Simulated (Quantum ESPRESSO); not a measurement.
# CaF2 (fluorite type): gap and tunnelling decay against the lattice constant, part 2 of 4

Aim: the equilibrium lattice constant of CaF2 (fluorite type), and how gap and tunnelling decay along [001] change around it.

Quantum ESPRESSO 7.5; plane-wave DFT, PBE, GBRV ultrasoft pseudopotentials.

So far: Starting point; Self-consistent run, a = 5.196 Å.

## 3. Complex band structure, a = 5.196 Å

Level of this step: complex band structure by pwcond; plane-wave DFT, PBE, GBRV ultrasoft pseudopotentials (Quantum ESPRESSO).

ikind = 0 solves one period of the crystal for all kz, real and complex, at each energy and k across. ewind and epsproj trim the two-dimensional plane-wave basis; nz1 sets the subslabs.

File a0.cbs.in:

```
&inputcond
  outdir = './out'
  prefixl = 'a0.scf'
  band_file = 'a0.cbs'
  ikind = 0
  ewind = 4.0
  epsproj = 1e-05
  nz1 = 7
  energy0 = 9.99
  denergy = -0.37
/
3
  0.00000000 0.00000000 1.00000000
  0.50000000 0.00000000 1.00000000
  0.50000000 0.50000000 1.00000000
31
```

Launch:

```bash
$ OMP_NUM_THREADS=1 mpirun -n 4 pwcond.x -in a0.cbs.in > a0.cbs.out
```

The program printed:

```text
[banner, memory and clock lines left out]
Program PWCOND v.7.5 starts

          URL

     ./out/a0.scf.save/

     IMPORTANT: XC functional enforced from input :
     Exchange-correlation= PBE
                           (   1   4   3   4   0   0   0)
     Any further DFT definition will be discarded
     Please, verify this is what you really want

     Check: negative core charge=   -0.000001
     Reading collected, re-writing distributed wavefunctions

===== INPUT FILE containing the left lead =====

     GEOMETRY:

     lattice parameter (alat)  =       6.9431  a.u.
     the volume                =     473.3409 (a.u.)^3
     the cross section         =      48.2065 (a.u.)^2
     l of the unit cell        =       1.4142 (alat)
     number of atoms/cell      =            6
     number of atomic types    =            2

     crystal axes: (cart. coord. in units of alat)
               a(1) = (  1.0000  0.0000  0.0000 )
               a(2) = (  0.0000  1.0000  0.0000 )
               a(3) = (  0.0000  0.0000  1.4142 )

   Cartesian axes

     site n.     atom                  positions (alat units)
          1        Ca     tau(  1)=(  0.0000  0.0000  1.4142  )
          2        F      tau(  2)=(  0.5000  0.0000  0.3536  )
          3        F      tau(  3)=(  0.0000  0.5000  0.3536  )
          4        Ca     tau(  4)=(  0.5000  0.5000  0.7071  )
          5        F      tau(  5)=(  0.5000  0.0000  1.0607  )
          6        F      tau(  6)=(  0.0000  0.5000  1.0607  )

     nr1s                      =           27
     nr2s                      =           27
     nr3s                      =           40
     nr1sx                     =           27
     nr2sx                     =           27
     nr3sx                     =           40
     nr1                       =           32
     nr2                       =           32
     nr3                       =           45
     nr1x                      =           32
     nr2x                      =           32
     nr3x                      =           45

 _______________________________
  Radii of nonlocal spheres:

     type       ibeta     ang. mom.          radius (alat units)
       Ca         1         0                    0.2898
       Ca         2         0                    0.2898
       Ca         3         1                    0.2898
       Ca         4         1                    0.2898
       Ca         5         2                    0.2898
       Ca         6         2                    0.2898
       F          1         0                    0.2034
       F          2         0                    0.2034
       F          3         1                    0.2034
       F          4         1                    0.2034
----- General information -----

----- Complex band structure calculation -----

     nrx                       =           27
     nry                       =           27
     nz1                       =            7

     energy0               =         1.0E+01
     denergy               =        -3.7E-01
     nenergy               =         31
     ecut2d                =         4.0E+01
     ewind                 =         4.0E+00
     epsproj               =         1.0E-05

     number of k_|| points=    3
                       cryst. coord.
        k(    1) = (   0.0000000   0.0000000), wk =   0.3333333
        k(    2) = (   0.5000000   0.0000000), wk =   0.3333333
        k(    3) = (   0.5000000   0.5000000), wk =   0.3333333
----- Information about left lead -----

     nocros                   =           18
     noins                    =           50
     norb                     =           86
     norbf                    =           86
     nrz                      =           40

      iorb      type   ibeta   ang. mom.   m       position (alat)
        1        1       1        0        1   taunew(   1)=(  0.0000  0.0000  0.0000)
        2        1       2        0        1   taunew(   2)=(  0.0000  0.0000  0.0000)
        3        1       3        1        1   taunew(   3)=(  0.0000  0.0000  0.0000)
        4        1       3        1        2   taunew(   4)=(  0.0000  0.0000  0.0000)
        5        1       3        1        3   taunew(   5)=(  0.0000  0.0000  0.0000)
        6        1       4        1        1   taunew(   6)=(  0.0000  0.0000  0.0000)
        7        1       4        1        2   taunew(   7)=(  0.0000  0.0000  0.0000)
        8        1       4        1        3   taunew(   8)=(  0.0000  0.0000  0.0000)
        9        1       5        2        1   taunew(   9)=(  0.0000  0.0000  0.0000)
       10        1       5        2        2   taunew(  10)=(  0.0000  0.0000  0.0000)
       11        1       5        2        3   taunew(  11)=(  0.0000  0.0000  0.0000)
       12        1       5        2        4   taunew(  12)=(  0.0000  0.0000  0.0000)
       13        1       5        2        5   taunew(  13)=(  0.0000  0.0000  0.0000)
       14        1       6        2        1   taunew(  14)=(  0.0000  0.0000  0.0000)
       15        1       6        2        2   taunew(  15)=(  0.0000  0.0000  0.0000)
       16        1       6        2        3   taunew(  16)=(  0.0000  0.0000  0.0000)
       17        1       6        2        4   taunew(  17)=(  0.0000  0.0000  0.0000)
       18        1       6        2        5   taunew(  18)=(  0.0000  0.0000  0.0000)
       19        2       1        0        1   taunew(  19)=(  0.5000  0.0000  0.3536)
       20        2       2        0        1   taunew(  20)=(  0.5000  0.0000  0.3536)
       21        2       3        1        1   taunew(  21)=(  0.5000  0.0000  0.3536)
       22        2       3        1        2   taunew(  22)=(  0.5000  0.0000  0.3536)
       23        2       3        1        3   taunew(  23)=(  0.5000  0.0000  0.3536)
       24        2       4        1        1   taunew(  24)=(  0.5000  0.0000  0.3536)
       25        2       4        1        2   taunew(  25)=(  0.5000  0.0000  0.3536)
       26        2       4        1        3   taunew(  26)=(  0.5000  0.0000  0.3536)
       27        2       1        0        1   taunew(  27)=(  0.0000  0.5000  0.3536)
       28        2       2        0        1   taunew(  28)=(  0.0000  0.5000  0.3536)
       29        2       3        1        1   taunew(  29)=(  0.0000  0.5000  0.3536)
       30        2       3        1        2   taunew(  30)=(  0.0000  0.5000  0.3536)
       31        2       3        1        3   taunew(  31)=(  0.0000  0.5000  0.3536)
       32        2       4        1        1   taunew(  32)=(  0.0000  0.5000  0.3536)
       33        2       4        1        2   taunew(  33)=(  0.0000  0.5000  0.3536)
       34        2       4        1        3   taunew(  34)=(  0.0000  0.5000  0.3536)
       35        1       1        0        1   taunew(  35)=(  0.5000  0.5000  0.7071)
       36        1       2        0        1   taunew(  36)=(  0.5000  0.5000  0.7071)
       37        1       3        1        1   taunew(  37)=(  0.5000  0.5000  0.7071)
       38        1       3        1        2   taunew(  38)=(  0.5000  0.5000  0.7071)
       39        1       3        1        3   taunew(  39)=(  0.5000  0.5000  0.7071)
       40        1       4        1        1   taunew(  40)=(  0.5000  0.5000  0.7071)
       41        1       4        1        2   taunew(  41)=(  0.5000  0.5000  0.7071)
       42        1       4        1        3   taunew(  42)=(  0.5000  0.5000  0.7071)
       43        1       5        2        1   taunew(  43)=(  0.5000  0.5000  0.7071)
       44        1       5        2        2   taunew(  44)=(  0.5000  0.5000  0.7071)
       45        1       5        2        3   taunew(  45)=(  0.5000  0.5000  0.7071)
       46        1       5        2        4   taunew(  46)=(  0.5000  0.5000  0.7071)
       47        1       5        2        5   taunew(  47)=(  0.5000  0.5000  0.7071)
       48        1       6        2        1   taunew(  48)=(  0.5000  0.5000  0.7071)
       49        1       6        2        2   taunew(  49)=(  0.5000  0.5000  0.7071)
       50        1       6        2        3   taunew(  50)=(  0.5000  0.5000  0.7071)
       51        1       6        2        4   taunew(  51)=(  0.5000  0.5000  0.7071)
       52        1       6        2        5   taunew(  52)=(  0.5000  0.5000  0.7071)
       53        2       1        0        1   taunew(  53)=(  0.5000  0.0000  1.0607)
       54        2       2        0        1   taunew(  54)=(  0.5000  0.0000  1.0607)
       55        2       3        1        1   taunew(  55)=(  0.5000  0.0000  1.0607)
       56        2       3        1        2   taunew(  56)=(  0.5000  0.0000  1.0607)
       57        2       3        1        3   taunew(  57)=(  0.5000  0.0000  1.0607)
       58        2       4        1        1   taunew(  58)=(  0.5000  0.0000  1.0607)
       59        2       4        1        2   taunew(  59)=(  0.5000  0.0000  1.0607)
       60        2       4        1        3   taunew(  60)=(  0.5000  0.0000  1.0607)
       61        2       1        0        1   taunew(  61)=(  0.0000  0.5000  1.0607)
       62        2       2        0        1   taunew(  62)=(  0.0000  0.5000  1.0607)
       63        2       3        1        1   taunew(  63)=(  0.0000  0.5000  1.0607)
       64        2       3        1        2   taunew(  64)=(  0.0000  0.5000  1.0607)
       65        2       3        1        3   taunew(  65)=(  0.0000  0.5000  1.0607)
       66        2       4        1        1   taunew(  66)=(  0.0000  0.5000  1.0607)
       67        2       4        1        2   taunew(  67)=(  0.0000  0.5000  1.0607)
       68        2       4        1        3   taunew(  68)=(  0.0000  0.5000  1.0607)
       69        1       1        0        1   taunew(  69)=(  0.0000  0.0000  1.4142)
       70        1       2        0        1   taunew(  70)=(  0.0000  0.0000  1.4142)
       71        1       3        1        1   taunew(  71)=(  0.0000  0.0000  1.4142)
       72        1       3        1        2   taunew(  72)=(  0.0000  0.0000  1.4142)
       73        1       3        1        3   taunew(  73)=(  0.0000  0.0000  1.4142)
       74        1       4        1        1   taunew(  74)=(  0.0000  0.0000  1.4142)
       75        1       4        1        2   taunew(  75)=(  0.0000  0.0000  1.4142)
       76        1       4        1        3   taunew(  76)=(  0.0000  0.0000  1.4142)
       77        1       5        2        1   taunew(  77)=(  0.0000  0.0000  1.4142)
       78        1       5        2        2   taunew(  78)=(  0.0000  0.0000  1.4142)
       79        1       5        2        3   taunew(  79)=(  0.0000  0.0000  1.4142)
       80        1       5        2        4   taunew(  80)=(  0.0000  0.0000  1.4142)
       81        1       5        2        5   taunew(  81)=(  0.0000  0.0000  1.4142)
       82        1       6        2        1   taunew(  82)=(  0.0000  0.0000  1.4142)
       83        1       6        2        2   taunew(  83)=(  0.0000  0.0000  1.4142)
       84        1       6        2        3   taunew(  84)=(  0.0000  0.0000  1.4142)
       85        1       6        2        4   taunew(  85)=(  0.0000  0.0000  1.4142)
       86        1       6        2        5   taunew(  86)=(  0.0000  0.0000  1.4142)
 ngper, shell number =          145          23
 ngper, n2d =          145         121
---  E-Ef =    9.9900000  k =    0.0000000   0.0000000
---  ie =          1  ik =          1
 Nchannels of the left tip =            2
 Right moving states:
   k1(2pi/a)   k2(2pi/a)   E-Ef (eV)
   0.3365216  -0.0000000   9.9900000
   0.4141227   0.0000000   9.9900000
 Left moving states:
   k1(2pi/a)   k2(2pi/a)   E-Ef (eV)
  -0.3365216  -0.0000000   9.9900000
  -0.4141227  -0.0000000   9.9900000

---  E-Ef =    9.6200000  k =    0.0000000   0.0000000
---  ie =          2  ik =          1
 Nchannels of the left tip =            0
 Right moving states:
   k1(2pi/a)   k2(2pi/a)   E-Ef (eV)
 Left moving states:
   k1(2pi/a)   k2(2pi/a)   E-Ef (eV)
[... further energies and points left out ...]
---  E-Ef =   -0.7400000  k =    0.5000000   0.5000000
---  ie =         30  ik =          3
 Nchannels of the left tip =            2
 Right moving states:
   k1(2pi/a)   k2(2pi/a)   E-Ef (eV)
  -0.2805168   0.0000000  -0.7400000
  -0.2805168   0.0000000  -0.7400000
 Left moving states:
   k1(2pi/a)   k2(2pi/a)   E-Ef (eV)
   0.2805169  -0.0000000  -0.7400000
   0.2805169  -0.0000000  -0.7400000

---  E-Ef =   -1.1100000  k =    0.5000000   0.5000000
---  ie =         31  ik =          3
 Nchannels of the left tip =            2
 Right moving states:
   k1(2pi/a)   k2(2pi/a)   E-Ef (eV)
  -0.4600511   0.0000000  -1.1100000
  -0.4600511   0.0000000  -1.1100000
 Left moving states:
   k1(2pi/a)   k2(2pi/a)   E-Ef (eV)
   0.4600512  -0.0000000  -1.1100000
   0.4600512  -0.0000000  -1.1100000

Note: The following floating-point exceptions are signalling: IEEE_UNDERFLOW_FLAG IEEE_DENORMAL
Note: The following floating-point exceptions are signalling: IEEE_UNDERFLOW_FLAG IEEE_DENORMAL
Note: The following floating-point exceptions are signalling: IEEE_UNDERFLOW_FLAG IEEE_DENORMAL
Note: The following floating-point exceptions are signalling: IEEE_UNDERFLOW_FLAG IEEE_DENORMAL
```

The job ended after 56 s (4 MPI ranks of Intel Xeon 6975P-C (Granite Rapids), shared host; peak memory 0.32 GiB; 3.7 min of CPU time).

Numbers from this step:

| Item | Value |
| --- | --- |
| peak of the smallest κ at (1/2, 0) | 0.731 Å⁻¹ |
| peak of the smallest κ at (1/2, 1/2) | 0.889 Å⁻¹ |

K across = (0, 0) in the cell's reciprocal vectors; values within 0.0025 1/Å of each other count once, columns are sorted by size at each energy, a dash where no further value was kept. Im kz of the slowest decaying states against energy, zero at the highest filled level of the SCF mesh:

```
energy (eV)  decay 1 (Å⁻¹)  decay 2 (Å⁻¹)  decay 3 (Å⁻¹)
      -1.11          0.411          0.852           1.33
      -0.74          0.364          0.744              -
      -0.37          0.475          0.479           1.30
       0.00          0.201          0.551           1.28
       0.37          0.252          0.297          0.723
       0.74          0.345           0.36           0.82
       1.11          0.406          0.409          0.889
       1.48          0.443          0.458          0.942
       1.85          0.471          0.497          0.984
       2.22          0.493          0.528           1.02
       2.59          0.511          0.553           1.05
       2.96          0.524          0.574           1.07
       3.33          0.533          0.591           1.07
       3.70          0.539          0.604           1.05
       4.07          0.541          0.615           1.02
       4.44          0.539          0.622          0.984
       4.81          0.533          0.627           0.95
       5.18          0.523          0.629          0.913
       5.55          0.509          0.629          0.873
       5.92          0.489          0.626          0.829
       6.29          0.463           0.62          0.781
       6.66           0.43          0.612          0.727
       7.03          0.387          0.601          0.665
       7.40          0.331          0.586          0.591
       7.77          0.253          0.499          0.567
       8.14          0.116          0.371          0.544
       8.51          0.096          0.515          0.655
       8.88          0.479          0.607          0.667
       9.25          0.433          0.514           0.54
       9.62          0.114          0.252          0.372
       9.99          0.284          0.396           1.03
```

K across = (1/2, 0) in the cell's reciprocal vectors; values within 0.0025 1/Å of each other count once, columns are sorted by size at each energy, a dash where no further value was kept. Table of Im kz of the slowest decaying states by energy, zero at the highest filled level of the SCF mesh:

```
energy (eV)  decay 1 (Å⁻¹)  decay 2 (Å⁻¹)  decay 3 (Å⁻¹)
      -1.11          0.132           1.72           1.88
      -0.74          0.326          0.463              -
      -0.37          0.529          0.635           1.70
       0.00          0.244          0.646          0.746
       0.37          0.375          0.728          0.827
       0.74          0.457           0.79           0.89
       1.11          0.517          0.839          0.938
       1.48          0.563          0.879          0.977
       1.85            0.6          0.911           1.01
       2.22           0.63          0.938           1.03
       2.59          0.655          0.961           1.04
       2.96          0.676           0.98           1.05
       3.33          0.693          0.995           1.05
       3.70          0.706           1.01           1.05
       4.07          0.717           1.02           1.04
       4.81          0.729           1.01           1.03
       5.18          0.731          0.992           1.03
       5.55          0.729          0.969           1.03
       5.92          0.723          0.943           1.03
       6.29          0.711          0.918           1.02
       6.66          0.693          0.894           1.02
       7.03          0.665          0.873           1.01
       7.40          0.627          0.855          0.993
       7.77          0.577          0.842          0.975
       8.14          0.515          0.832          0.952
       8.51          0.435          0.827          0.922
       8.88          0.325          0.826          0.882
       9.25          0.113          0.822          0.835
       9.62          0.718           0.86          0.873
       9.99          0.364          0.689          0.906
```

K across = (1/2, 1/2) in the cell's reciprocal vectors; values within 0.0025 1/Å of each other count once, columns are sorted by size at each energy, a dash where no further value was kept. Table of Im kz of the slowest decaying states by energy, zero at the highest filled level of the SCF mesh:

```
energy (eV)  decay 1 (Å⁻¹)  decay 2 (Å⁻¹)  decay 3 (Å⁻¹)
      -1.11          0.496          0.877           1.82
      -0.74          0.586          0.629           1.79
       0.00          0.034          0.389          0.708
       0.37            0.5          0.651          0.752
       1.11          0.637          0.819          0.936
       1.48          0.684          0.844           1.01
       2.22          0.756          0.882           1.11
       2.59          0.784          0.896           1.15
       2.96          0.808          0.905           1.17
       3.70          0.847          0.913           1.21
       4.07          0.863          0.912           1.22
       4.81          0.889          0.894           1.24
       5.18          0.878            0.9           1.24
       5.92          0.826          0.918           1.24
       6.29           0.79          0.926           1.24
       6.66          0.744          0.933           1.23
       7.40          0.619          0.945            1.2
       7.77          0.528           0.95           1.18
       8.51          0.106           0.96           1.11
       8.88          0.964           1.05           1.13
       9.62          0.304          0.911          0.972
       9.99          0.285          0.667          0.957
```

(Continued in part 3 of 4.)

[Logs are printed without paths, hosts, clocks, repeated set-up lines and the standing remarks that a program may print on its own settings, such as how far it seeks lower states.]

[Hosts, paths, dates, database ids (printed as entryN), source tags and the programs' standing remarks are cut or masked in the printed files.]

[Maps of the electrostatic potential energy from the unnamed code leave out the sawtooth potential of an applied field or a dipole correction, so their vacuum need not be flat; planar profiles and work functions include it.]
